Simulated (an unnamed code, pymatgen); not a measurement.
## BeCd: diffraction from a script

Aim: the powder lines of BeCd, from the structure by a short script. A made-up structure: cell and coordinates come from a PBEsol relaxation of a made-up starting structure.

Library: pymatgen 2026.9.24; kinematic powder X-ray diffraction, neutral independent atoms without anomalous dispersion, Lorentz-polarisation factor of an unpolarised beam without monochromator.

## Run 1: Mo Kα1 X-rays, λ = 0.7093 Å

File run.py:

```python
from pymatgen.analysis.diffraction.xrd import XRDCalculator
from pymatgen.core import Lattice, Structure

s = Structure.from_spacegroup(
    "Pm-3m", Lattice.cubic(3.0611),
    ["Cd", "Be"],
    [[0.5, 0.5, 0.5],
     [0, 0, 0]], tol=1e-3)
print(s.composition.formula, "|", len(s), "sites | density %.3f g/cm^3" % s.density)
calc = XRDCalculator(wavelength="MoKa1", debye_waller_factors={"Cd": 0.49, "Be": 0.95})
pat = calc.get_pattern(s, two_theta_range=(2, 80))
rows = sorted(zip(pat.y, pat.x, pat.d_hkls, pat.hkls), key=lambda r: -r[0])[:25]
print("the strongest lines\n     I   2theta       d  hkl")
for i, tt, d, hkls in rows:
    print("%6.1f %8.3f %7.4f  " % (i, tt, d) + " ".join("(" + " ".join(map(str, h["hkl"])) + ")x%d" % h["multiplicity"] for h in hkls))
```

```console
$ python run.py
```

```text
Be1 Cd1 | 2 sites | density 7.029 g/cm^3
the strongest lines
     I   2theta       d  hkl
 100.0   13.306  3.0611  (1 0 0)x6
  96.1   18.860  2.1645  (1 1 0)x12
  35.8   30.029  1.3690  (2 1 0)x24
  31.5   32.973  1.2497  (2 1 1)x24
  28.3   23.152  1.7673  (1 1 1)x8
  16.1   26.796  1.5306  (2 0 0)x6
  14.7   40.678  1.0204  (3 0 0)x6 (2 2 1)x24
  11.5   42.984  0.9680  (3 1 0)x24
  10.9   51.379  0.8181  (3 2 1)x48
   9.1   38.258  1.0823  (2 2 0)x12
   7.8   45.195  0.9230  (3 1 1)x24
   5.9   57.069  0.7424  (4 1 0)x24 (3 2 2)x24
   5.4   49.383  0.8490  (3 2 0)x24
   4.5   58.884  0.7215  (4 1 1)x24 (3 3 0)x12
   3.8   72.422  0.6003  (4 3 1)x48 (5 1 0)x24
   3.6   64.136  0.6680  (4 2 1)x48
   2.6   47.324  0.8837  (2 2 2)x8
   2.5   77.204  0.5684  (4 3 2)x48 (5 2 0)x24
   2.3   62.414  0.6845  (4 2 0)x24
   2.3   60.664  0.7023  (3 3 1)x24
   1.9   65.833  0.6526  (3 3 2)x24
   1.8   78.777  0.5589  (5 2 1)x48
   1.5   69.163  0.6248  (4 2 2)x24
   1.5   70.801  0.6122  (4 3 0)x24 (5 0 0)x6
   1.3   74.028  0.5891  (5 1 1)x24 (3 3 3)x8
```

It took 1.2 s on 4 threads of Intel(R) Xeon(R) Platinum 8488C (Sapphire Rapids) (shared host), peak memory 0.16 GiB.

25 lines are printed; the strongest is 100 at 13.31° (d = 3.061 Å).

## Run 2

sample.cif:

```cif
data_sample
_cell_length_a 3.06110
_cell_length_b 3.06110
_cell_length_c 3.06110
_cell_angle_alpha 90.0000
_cell_angle_beta 90.0000
_cell_angle_gamma 90.0000
_space_group_name_H-M_alt 'Pm-3m'
_space_group_IT_number 221
loop_
_space_group_symop_operation_xyz
  'x,y,z'
  '-x,-y,-z'
  '-y,x,z'
  'y,-x,-z'
  '-x,-y,z'
  'x,y,-z'
  'y,-x,z'
  '-y,x,-z'
  'x,-y,-z'
  '-x,y,z'
  '-y,-x,-z'
  'y,x,z'
  '-x,y,-z'
  'x,-y,z'
  'y,x,-z'
  '-y,-x,z'
  'z,x,y'
  '-z,-x,-y'
  'z,-y,x'
  '-z,y,-x'
  'z,-x,-y'
  '-z,x,y'
  'z,y,-x'
  '-z,-y,x'
  '-z,x,-y'
  'z,-x,y'
  '-z,-y,-x'
  'z,y,x'
  '-z,-x,y'
  'z,x,-y'
  '-z,y,x'
  'z,-y,-x'
  'y,z,x'
  '-y,-z,-x'
  'x,z,-y'
  '-x,-z,y'
  '-y,z,-x'
  'y,-z,x'
  '-x,z,y'
  'x,-z,-y'
  '-y,-z,x'
  'y,z,-x'
  '-x,-z,-y'
  'x,z,y'
  'y,-z,-x'
  '-y,z,x'
  'x,-z,y'
  '-x,z,-y'
loop_
_atom_site_label
_atom_site_type_symbol
_atom_site_fract_x
_atom_site_fract_y
_atom_site_fract_z
_atom_site_occupancy
  Cd1 Cd 0.500000 0.500000 0.500000 1
  Be1 Be 0.000000 0.000000 0.000000 1
```

Contents of run.py:

```python
from pymatgen.analysis.diffraction.xrd import XRDCalculator
from pymatgen.core import Structure

s = Structure.from_file("sample.cif")
print(s.composition.formula, "|", len(s), "sites | density %.3f g/cm^3" % s.density)
calc = XRDCalculator(wavelength="CuKa1")
pat = calc.get_pattern(s, two_theta_range=(0, 1.57))
print("2theta      d       I   hkl x multiplicity")
for tt, d, i, hkls in zip(pat.x, pat.d_hkls, pat.y, pat.hkls):
    if i >= 1:
        print("%7.3f %7.4f %7.2f  " % (tt, d, i) + " ".join("(" + " ".join(map(str, h["hkl"])) + ")x%d" % h["multiplicity"] for h in hkls))
```

```console
$ python run.py
```

```text
Be1 Cd1 | 2 sites | density 7.029 g/cm^3
ValueError: max() iterable argument is empty
```

It took 1.2 s on 4 threads of Intel(R) Xeon(R) Platinum 8488C (Sapphire Rapids), with other jobs on the host, peak memory 0.17 GiB.

What went wrong?

The fault: two-theta range typed in radians. The range is in degrees of 2θ, so 0 to 1.57 holds next to nothing. This output isn't the pattern of the compound under the conditions meant.

## Run 3: Cu Kα1 X-rays, λ = 1.54056 Å

Contents of run.py:

```python
from pymatgen.analysis.diffraction.xrd import XRDCalculator
from pymatgen.core import Lattice, Structure

s = Structure.from_spacegroup(
    "Pm-3m", Lattice.cubic(3.0611),
    ["Cd", "Be"],
    [[0.5, 0.5, 0.5],
     [0, 0, 0]], tol=1e-3)
print(s.composition.formula, "|", len(s), "sites | density %.3f g/cm^3" % s.density)
calc = XRDCalculator(wavelength="CuKa1")
pat = calc.get_pattern(s, two_theta_range=(10, 120))
print("two_theta,d_spacing,intensity,reflections")
for tt, d, i, hkls in zip(pat.x, pat.d_hkls, pat.y, pat.hkls):
    if i < 1:
        continue
    print(f"{tt:.3f},{d:.4f},{i:.2f}," + " ".join("(" + " ".join(map(str, h["hkl"])) + ")x%d" % h["multiplicity"] for h in hkls))
```

```console
$ python run.py
```

```text
Be1 Cd1 | 2 sites | density 7.029 g/cm^3
two_theta,d_spacing,intensity,reflections
29.149,3.0611,100.00,(1 0 0)x6
41.693,2.1645,92.49,(1 1 0)x12
51.678,1.7673,26.19,(1 1 1)x8
60.433,1.5306,14.68,(2 0 0)x6
68.482,1.3690,32.29,(2 1 0)x24
76.104,1.2497,29.44,(2 1 1)x24
90.752,1.0823,9.89,(2 2 0)x12
98.034,1.0204,17.89,(3 0 0)x6 (2 2 1)x24
105.450,0.9680,17.04,(3 1 0)x24
113.144,0.9230,13.88,(3 1 1)x24
```

It took 1.2 s on 4 threads of Intel(R) Xeon(R) Platinum 8488C (Sapphire Rapids), with other jobs on the host, peak memory 0.17 GiB.

10 lines are printed; the strongest is 100 at 29.15° (d = 3.061 Å).

**Reading.** The cell of run 1 is cubic, Pm-3m. In the true structure no condition holds for general hkl: the lattice is primitive. The space group sets no further condition on zones or rows. Absences alone leave P23, Pm-3, P432, P-43m and Pm-3m; intensities must choose among them.

[Logs are printed without paths, hosts, clocks, repeated set-up lines and the standing remarks that a program may print on its own settings, such as how far it seeks lower states.]

[A formula made up here can match a known compound.]
